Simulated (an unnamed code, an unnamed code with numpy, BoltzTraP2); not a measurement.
# Strain and the band edges of LaP (invented, zincblende type), part 2 of 2

Aim: how do the band edges of LaP (invented, zincblende type) move and split under small strains? The cell was relaxed beforehand at this level; its volume lies 25.9 % under that of the starting entry.

unnamed code; DFT PBE, scalar-relativistic, plane waves, PAW.

So far, gap on the ground-state mesh (eV): step 2 (tight relaxation) 1.53; step 3 (curvature at the band edges) 1.53.

**7. Strained cell: along z, -0.5 %**

The opposite sign, so that central differences cancel the even orders.

The cell differs from the one that the last finished run ended in (a 4.696 → 4.673 Å, b 4.696 → 4.673 Å, γ 59.8 → 60.2°).

Contents of input.yaml:

```yaml
crystal:
  lattice:
    - [0.0, 3.312294215, 3.2957327439]
    - [3.312294215, 0.0, 3.2957327439]
    - [3.312294215, 3.312294215, 0.0]
  atoms:
    - { symbol: La, position: [0.0, 0.0, 0.0] }
    - { symbol: P, position: [0.75, 0.75, 0.75] }
kpoints:
  mp_grid: { grid: [6, 6, 6] }
hamiltonian:
  xc: pbe
scf:
  occupations: { method: gaussian, width: 0.01 }
  n_extra_bands: 6
output:
  forces: true
  stress: true
  eigenvalues: true
  eigenstates:
    kpoints:
      - [0.0, -0.38569364, 0.38569364]
      - [-0.38569364, 0.0, 0.38569364]
      - [-0.38569364, 0.38569364, 0.0]
      - [-0.38569364, 0.22861272, -0.38569364]
      - [-0.38569364, -0.38569364, 0.22861272]
      - [0.22861272, -0.38569364, -0.38569364]
      - [-0.249999092, 0.5, 0.250000908]
      - [0.5, -0.249999092, 0.250000908]
      [... 13 more points cut here ...]
  write_potential: true
  volumetric_format: npy
```

Launch:

```sh
> dft run input.yaml --threads 2 --pin off --max-ram 5120MiB --backend cpu --events-out ev --progress --plain --runs-dir out
```

Numbers of over 12 decimals in the logs are rounded to 6 here.

Output:

```text
[...]
Crystal: 2 atoms, lattice volume = 72.317 Å³
Basis set: ecut = 420 eV, 1411 PW (Γ), exchange–correlation on 64×64×64 points (8 copies of the dense FFT grid, shifted against one another)
Bands: 14, of which v1, the nominal top of the filled ones, is band 8 counted from 1 (7 counted from 0)
Symmetry: 8 space group operations
[...]
k-points: 30 of 216 (time reversal used)
[...]
k-point 0: bands = [... 4 lower, -2.6965, 4.4591, 4.4591, 4.4653, 7.4516, 8.5079, 8.5079, 8.5121, ... 2 higher]
  k-point 1: bands = [... 4 lower, -2.5402, 4.3170, 4.5713, 4.5771, 7.8487, 8.3657, 8.3801, 8.4869, ... 2 higher]
  k-point 2: bands = [... 4 lower, -2.2565, 4.3830, 4.7691, 4.7798, 8.1351, 8.3007, 8.3085, 8.4420, ... 2 higher]
  k-point 29: bands = [... 4 lower, -1.9368, 3.7941, 5.6895, 5.6895, 7.3353, 8.2601, 8.4267, 8.5265, ... 2 higher]
[key lines of the parts left out:]
SCF converged after 6 iterations
Free energy (F): -7008.039727 eV
Fermi energy:    6.472483 eV
P = ⅓ Tr σ = 0.2326 GPa (2.326 kbar)
```

Elapsed: 3.1 s, on 2 threads of Arm Neoverse V2, shared host; peak memory 0.35 GiB.

From the run's Fermi level; bands 1 to 8 are filled; the first 20 of 21 points. Levels at the listed points:

| k1 | k2 | k3 | band 6 (eV) | band 7 (eV) | band 8 (eV) | band 9 (eV) | band 10 (eV) | band 11 (eV) |
| --- | --- | --- | --- | --- | --- | --- | --- | --- |
| 0 | -0.3857 | 0.3857 | -2.331 | -1.082 | -1.006 | 0.7448 | 1.856 | 1.895 |
| -0.3857 | 0 | 0.3857 | -2.331 | -1.082 | -1.006 | 0.7448 | 1.856 | 1.895 |
| -0.3857 | 0.3857 | 0 | -2.328 | -1.084 | -1.012 | 0.7521 | 1.862 | 1.891 |
| -0.3857 | 0.2286 | -0.3857 | -2.331 | -1.082 | -1.006 | 0.7448 | 1.856 | 1.895 |
| -0.3857 | -0.3857 | 0.2286 | -2.328 | -1.084 | -1.012 | 0.7521 | 1.862 | 1.891 |
| 0.2286 | -0.3857 | -0.3857 | -2.331 | -1.082 | -1.006 | 0.7448 | 1.856 | 1.895 |
| -0.25 | 0.5 | 0.25 | -1.909 | -1.75 | -0.7783 | 0.7532 | 1.76 | 1.93 |
| 0.5 | -0.25 | 0.25 | -1.909 | -1.75 | -0.7783 | 0.7532 | 1.76 | 1.93 |
| -0.25 | 0.25 | 0.5 | -1.912 | -1.742 | -0.7636 | 0.7409 | 1.747 | 1.93 |
| -0.0666 | -0.4172 | 0.3507 | -2.288 | -1.228 | -0.9117 | 0.7511 | 1.83 | 1.911 |
| -0.4172 | -0.0666 | 0.3507 | -2.288 | -1.228 | -0.9117 | 0.7511 | 1.83 | 1.911 |
| -0.0666 | 0.3507 | -0.4172 | -2.287 | -1.229 | -0.9043 | 0.7478 | 1.827 | 1.909 |
| -0.4172 | 0.3507 | -0.0666 | -2.284 | -1.233 | -0.9138 | 0.7568 | 1.834 | 1.909 |
| 0.3507 | -0.0666 | -0.4172 | -2.287 | -1.229 | -0.9043 | 0.7478 | 1.827 | 1.909 |
| 0.3507 | -0.4172 | -0.0666 | -2.284 | -1.233 | -0.9138 | 0.7568 | 1.834 | 1.909 |
| -0.2423 | 0.5 | 0.2577 | -1.922 | -1.737 | -0.7783 | 0.753 | 1.759 | 1.93 |
| 0.5 | -0.2423 | 0.2577 | -1.922 | -1.737 | -0.7783 | 0.753 | 1.759 | 1.93 |
| -0.2423 | 0.2577 | 0.5 | -1.923 | -1.73 | -0.7636 | 0.7411 | 1.747 | 1.93 |
| 0.5 | 0.2577 | -0.2423 | -1.92 | -1.739 | -0.7783 | 0.7538 | 1.76 | 1.93 |
| 0.2577 | -0.2423 | 0.5 | -1.923 | -1.73 | -0.7636 | 0.7411 | 1.747 | 1.93 |

The run ends at a pressure of 0.23 GPa.

**8. Strained cell: shear along [111], +0.5 %**

A shear along [111] gives the trigonal potential and C44. The ions follow it, since the sublattices can shift against each other.

The cell differs from the one that the last finished run ended in (a 4.673 → 4.708 Å, b 4.673 → 4.708 Å, c 4.684 → 4.708 Å, α 59.9 → 59.3°, β 59.9 → 59.3°, γ 60.2 → 59.3°).

Edit input.yaml of step 7 so:

```diff
@@ -2,5 +2,5 @@
   lattice:
-    - [0.0, 3.312294215, 3.2957327439]
-    - [3.312294215, 0.0, 3.2957327439]
-    - [3.312294215, 3.312294215, 0.0]
+    - [0.0331229422, 3.3288556861, 3.3288556861]
+    - [3.3288556861, 0.0331229422, 3.3288556861]
+    - [3.3288556861, 3.3288556861, 0.0331229422]
   atoms:
@@ -32 +32,5 @@
   volumetric_format: npy
+relax:
+  adjacent_minimum: "off"
+  f_tol: 0.002
+  max_steps: 30
```

Output:

```text
[...]
k-point 31: bands = [... 4 lower, -2.1644, 4.5194, 4.8403, 4.8403, 8.0732, 8.2691, 8.3010, 8.3010, ... 2 higher]
--- Relaxed structure (4 steps of the walk, 4 accepted, 0 SCFs on fresh bases) ---
  F+E_penalty+E_count = -7008.03932187 eV   max|allowed force component| = 2.820e-4 eV/Å
  atoms:
    - { symbol: La, position: [-0.000988639, -0.000988639, -0.000988639] }
    - { symbol: P, position: [0.750989, 0.750989, 0.750989] }
[key lines of the parts left out:]
SCF converged after 3 iterations
Free energy (F): -7008.039322 eV
Fermi energy:    6.426847 eV
P = ⅓ Tr σ = -0.0075 GPa (-0.075 kbar)
```

It took 9 s on 2 threads; peak memory 0.37 GiB; 18 s of CPU time.

From the run's Fermi level; bands 1 to 8 are filled; the first 20 of 21 points. Levels at the listed points:

| k1 | k2 | k3 | band 6 (eV) | band 7 (eV) | band 8 (eV) | band 9 (eV) | band 10 (eV) | band 11 (eV) |
| --- | --- | --- | --- | --- | --- | --- | --- | --- |
| 0 | -0.3857 | 0.3857 | -2.317 | -1.087 | -1.006 | 0.7522 | 1.849 | 1.876 |
| -0.3857 | 0 | 0.3857 | -2.317 | -1.087 | -1.006 | 0.7522 | 1.849 | 1.876 |
| -0.3857 | 0.3857 | 0 | -2.317 | -1.087 | -1.006 | 0.7522 | 1.849 | 1.876 |
| -0.3857 | 0.2286 | -0.3857 | -2.323 | -1.09 | -0.9998 | 0.7486 | 1.841 | 1.886 |
| -0.3857 | -0.3857 | 0.2286 | -2.323 | -1.09 | -0.9998 | 0.7486 | 1.841 | 1.886 |
| 0.2286 | -0.3857 | -0.3857 | -2.323 | -1.09 | -0.9998 | 0.7486 | 1.841 | 1.886 |
| -0.25 | 0.5 | 0.25 | -1.903 | -1.743 | -0.7741 | 0.7504 | 1.746 | 1.915 |
| 0.5 | -0.25 | 0.25 | -1.903 | -1.743 | -0.7741 | 0.7504 | 1.746 | 1.915 |
| -0.25 | 0.25 | 0.5 | -1.903 | -1.743 | -0.7741 | 0.7504 | 1.746 | 1.915 |
| -0.0666 | -0.4172 | 0.3507 | -2.274 | -1.23 | -0.9106 | 0.7564 | 1.821 | 1.893 |
| -0.4172 | -0.0666 | 0.3507 | -2.274 | -1.23 | -0.9106 | 0.7564 | 1.821 | 1.893 |
| -0.0666 | 0.3507 | -0.4172 | -2.274 | -1.23 | -0.9106 | 0.7564 | 1.821 | 1.893 |
| -0.4172 | 0.3507 | -0.0666 | -2.274 | -1.23 | -0.9106 | 0.7564 | 1.821 | 1.893 |
| 0.3507 | -0.0666 | -0.4172 | -2.274 | -1.23 | -0.9106 | 0.7564 | 1.821 | 1.893 |
| 0.3507 | -0.4172 | -0.0666 | -2.274 | -1.23 | -0.9106 | 0.7564 | 1.821 | 1.893 |
| -0.2423 | 0.5 | 0.2577 | -1.915 | -1.731 | -0.7741 | 0.7506 | 1.746 | 1.915 |
| 0.5 | -0.2423 | 0.2577 | -1.915 | -1.731 | -0.7741 | 0.7506 | 1.746 | 1.915 |
| -0.2423 | 0.2577 | 0.5 | -1.915 | -1.731 | -0.7741 | 0.7506 | 1.746 | 1.915 |
| 0.5 | 0.2577 | -0.2423 | -1.915 | -1.731 | -0.7741 | 0.7506 | 1.746 | 1.915 |
| 0.2577 | -0.2423 | 0.5 | -1.915 | -1.731 | -0.7741 | 0.7506 | 1.746 | 1.915 |

The relaxation ends 0.6 meV an atom lower, with a largest force component of 2.8e-4 eV/Å.

**9. Strained cell: shear along [111], -0.5 %**

The opposite sign, so that central differences cancel the even orders.

The cell differs from the one that the last finished run ended in (a 4.708 → 4.661 Å, b 4.708 → 4.661 Å, c 4.708 → 4.661 Å, α 59.3 → 60.7°, β 59.3 → 60.7°, γ 59.3 → 60.7°).

Edit input.yaml of step 8 so:

```diff
@@ -2,5 +2,5 @@
   lattice:
-    - [0.0331229422, 3.3288556861, 3.3288556861]
-    - [3.3288556861, 0.0331229422, 3.3288556861]
-    - [3.3288556861, 3.3288556861, 0.0331229422]
+    - [-0.0331229422, 3.2957327439, 3.2957327439]
+    - [3.2957327439, -0.0331229422, 3.2957327439]
+    - [3.2957327439, 3.2957327439, -0.0331229422]
   atoms:
```

Output:

```text
[...]
Crystal: 2 atoms, lattice volume = 72.675 Å³
Basis set: ecut = 420 eV, 1423 PW (Γ), exchange–correlation on 64×64×64 points (8 copies of the dense FFT grid, shifted against one another)
Bands: 14, of which v1, the nominal top of the filled ones, is band 8 counted from 1 (7 counted from 0)
Symmetry: 6 space group operations
[...]
k-point 31: bands = [... 4 lower, -2.1841, 4.6107, 4.7942, 4.7942, 8.1002, 8.2816, 8.2945, 8.2945, ... 2 higher]
--- Relaxed structure (4 steps of the walk, 4 accepted, 0 SCFs on fresh bases) ---
  F+E_penalty+E_count = -7008.03936309 eV   max|allowed force component| = 2.087e-4 eV/Å
  atoms:
    - { symbol: La, position: [0.00103146, 0.00103146, 0.00103146] }
    - { symbol: P, position: [0.748969, 0.748969, 0.748969] }
[key lines of the parts left out:]
SCF converged after 4 iterations
Free energy (F): -7008.039363 eV
Fermi energy:    6.426412 eV
P = ⅓ Tr σ = -0.0077 GPa (-0.077 kbar)
```

It took 8.9 s on 2 threads; peak memory 0.37 GiB.

From the run's Fermi level; bands 1 to 8 are filled; the first 20 of 21 points. Levels at the listed points:

| k1 | k2 | k3 | band 6 (eV) | band 7 (eV) | band 8 (eV) | band 9 (eV) | band 10 (eV) | band 11 (eV) |
| --- | --- | --- | --- | --- | --- | --- | --- | --- |
| 0 | -0.3857 | 0.3857 | -2.323 | -1.096 | -0.9927 | 0.7482 | 1.842 | 1.886 |
| -0.3857 | 0 | 0.3857 | -2.323 | -1.096 | -0.9927 | 0.7482 | 1.842 | 1.886 |
| -0.3857 | 0.3857 | 0 | -2.323 | -1.096 | -0.9927 | 0.7482 | 1.842 | 1.886 |
| -0.3857 | 0.2286 | -0.3857 | -2.317 | -1.078 | -1.014 | 0.7536 | 1.849 | 1.876 |
| -0.3857 | -0.3857 | 0.2286 | -2.317 | -1.078 | -1.014 | 0.7536 | 1.849 | 1.876 |
| 0.2286 | -0.3857 | -0.3857 | -2.317 | -1.078 | -1.014 | 0.7536 | 1.849 | 1.876 |
| -0.25 | 0.5 | 0.25 | -1.902 | -1.743 | -0.7736 | 0.7508 | 1.747 | 1.916 |
| 0.5 | -0.25 | 0.25 | -1.902 | -1.743 | -0.7736 | 0.7508 | 1.747 | 1.916 |
| -0.25 | 0.25 | 0.5 | -1.902 | -1.743 | -0.7736 | 0.7508 | 1.747 | 1.916 |
| -0.0666 | -0.4172 | 0.3507 | -2.278 | -1.231 | -0.9062 | 0.7529 | 1.817 | 1.899 |
| -0.4172 | -0.0666 | 0.3507 | -2.278 | -1.231 | -0.9062 | 0.7529 | 1.817 | 1.899 |
| -0.0666 | 0.3507 | -0.4172 | -2.278 | -1.231 | -0.9062 | 0.7529 | 1.817 | 1.899 |
| -0.4172 | 0.3507 | -0.0666 | -2.278 | -1.231 | -0.9062 | 0.7529 | 1.817 | 1.899 |
| 0.3507 | -0.0666 | -0.4172 | -2.278 | -1.231 | -0.9062 | 0.7529 | 1.817 | 1.899 |
| 0.3507 | -0.4172 | -0.0666 | -2.278 | -1.231 | -0.9062 | 0.7529 | 1.817 | 1.899 |
| -0.2423 | 0.5 | 0.2577 | -1.914 | -1.731 | -0.7736 | 0.7511 | 1.747 | 1.916 |
| 0.5 | -0.2423 | 0.2577 | -1.914 | -1.731 | -0.7736 | 0.7511 | 1.747 | 1.916 |
| -0.2423 | 0.2577 | 0.5 | -1.914 | -1.731 | -0.7736 | 0.7511 | 1.747 | 1.916 |
| 0.5 | 0.2577 | -0.2423 | -1.914 | -1.731 | -0.7736 | 0.7511 | 1.747 | 1.916 |
| 0.2577 | -0.2423 | 0.5 | -1.914 | -1.731 | -0.7736 | 0.7511 | 1.747 | 1.916 |

The relaxation ends 0.7 meV an atom lower, with a largest force component of 2.1e-4 eV/Å.

**10. Deformation potentials**

Levels of different cells share no zero. Differences between bands need none; single edges are taken against the potential at the nuclei and a deep semicore band.

This step: DFT PBE, scalar-relativistic, plane waves, PAW (unnamed code with numpy post-processing).

Numbers from this step:

| Property | Result |
| --- | --- |
| bulk modulus | 46.3 GPa |
| conduction volume potential | 3.695 eV, from the deepest semicore band |
| valence volume potential | 2.901 eV, from the deepest semicore band |
| C11 | 49.1 GPa |
| C12 | 44.9 GPa |
| C44 | 9.7 GPa |
| volume deformation potential of the gap | 0.794 eV, dE_gap/dlnV |
| pressure coefficient of the gap | -17.1 meV/GPa |

Central differences at +-0.005; hydro per unit volume strain; trig: xy = yz = xz; mean over a degenerate set; potential at the nuclei: smooth potential under a Gaussian of 0.2 Å, mean over atoms; neither reference gives absolute potentials. Deformation, by row:

| strain | band | point | kx (Å⁻¹) | ky (Å⁻¹) | kz (Å⁻¹) | dE/d(strain), from the electrostatic potential at the nuclei (eV) | the same from the deepest semicore band (eV) | lowest branch less the mean (eV) | highest branch less the mean (eV) |
| --- | --- | --- | --- | --- | --- | --- | --- | --- | --- |
| hydro | conduction | (0,0.39,0.61) | -0.948 | -0.217 | 0.217 | 2.456 | 3.695 | - | - |
| hydro | conduction | W | 0.948 | -0.474 | 0 | 2.268 | 3.506 | - | - |
| hydro | conduction | (0.07,0.42,0.65) | -0.948 | -0.283 | 0.157 | 2.425 | 3.664 | - | - |
| hydro | valence | (0.24,-0.5,-0.26) | -0.948 | -0.46 | 0 | 1.662 | 2.901 | - | - |
| zz | conduction | (0,0.39,0.61) | -0.948 | -0.217 | 0.217 | 2.937 | 4.181 | - | - |
| zz | conduction | (0,0.39,0.61) | -0.217 | 0.217 | -0.948 | 1.478 | 2.722 | - | - |
| zz | conduction | W | 0.948 | -0.474 | 0 | 1.451 | 2.695 | - | - |
| zz | conduction | W | -0.948 | 0 | -0.474 | 3.887 | 5.131 | - | - |
| zz | conduction | (0.07,0.42,0.65) | -0.948 | -0.283 | 0.157 | 2.578 | 3.822 | - | - |
| zz | conduction | (0.07,0.42,0.65) | -0.948 | 0.157 | -0.283 | 3.244 | 4.487 | - | - |
| zz | conduction | (0.07,0.42,0.65) | -0.283 | 0.157 | -0.948 | 1.438 | 2.682 | - | - |
| zz | valence | (0.24,-0.5,-0.26) | -0.948 | -0.46 | 0 | 2.624 | 3.867 | - | - |
| zz | valence | (0.24,-0.5,-0.26) | -0.948 | 0 | -0.46 | -0.289 | 0.955 | - | - |
| zz | valence | (0.24,-0.5,-0.26) | -0.46 | 0 | -0.948 | 2.631 | 3.875 | - | - |
| trig | conduction | (0,0.39,0.61) | -0.948 | -0.217 | 0.217 | 0.446 | 0.452 | - | - |
| trig | conduction | (0,0.39,0.61) | 0.217 | -0.948 | 0.217 | -0.466 | -0.46 | - | - |
| trig | conduction | W | 0.948 | -0.474 | 0 | -0.006 | 0 | - | - |
| trig | conduction | (0.07,0.42,0.65) | -0.948 | -0.283 | 0.157 | 0.391 | 0.397 | - | - |
| trig | valence | (0.24,-0.5,-0.26) | -0.948 | -0.46 | 0 | -0.008 | -0.002 | - | - |

One per cent more volume, by uniform scaling, moves the gap of 1.52 eV by +8 meV.

**11. Outcome**

```json
{
  "bulk modulus": "46.3 GPa",
  "conduction volume potential": "3.695 eV, from the deepest semicore band",
  "valence volume potential": "2.901 eV, from the deepest semicore band",
  "C11": "49.1 GPa",
  "C12": "44.9 GPa",
  "C44": "9.7 GPa",
  "volume deformation potential of the gap": "0.794 eV, dE_gap/dlnV",
  "pressure coefficient of the gap": "-17.1 meV/GPa"
}
```

In words: The gap changes by 0.79 eV per unit of uniform volume strain, and by -17 meV per GPa of hydrostatic pressure. Uniform shrinking of the cell narrows the gap. Differences between bands need no reference. Shifts of a single edge depend on the reference, and neither one used here is absolute. Spin–orbit coupling is left out, which can shift and split bands of the heavier elements. The structure was built on a prototype and is not known to exist; its stability against other structures was not tested. A valley off the symmetry points is so flat that its masses mean little at room temperature.

[Launcher and loader lines and one remark on files are left out of these logs.]

[Logs are printed without paths, hosts, clocks, repeated set-up lines and the standing remarks that a program may print on its own settings, such as how far it seeks lower states.]

[Hosts, paths, dates, database ids (printed as entryN), source tags and the programs' standing remarks are cut or masked in the printed files.]
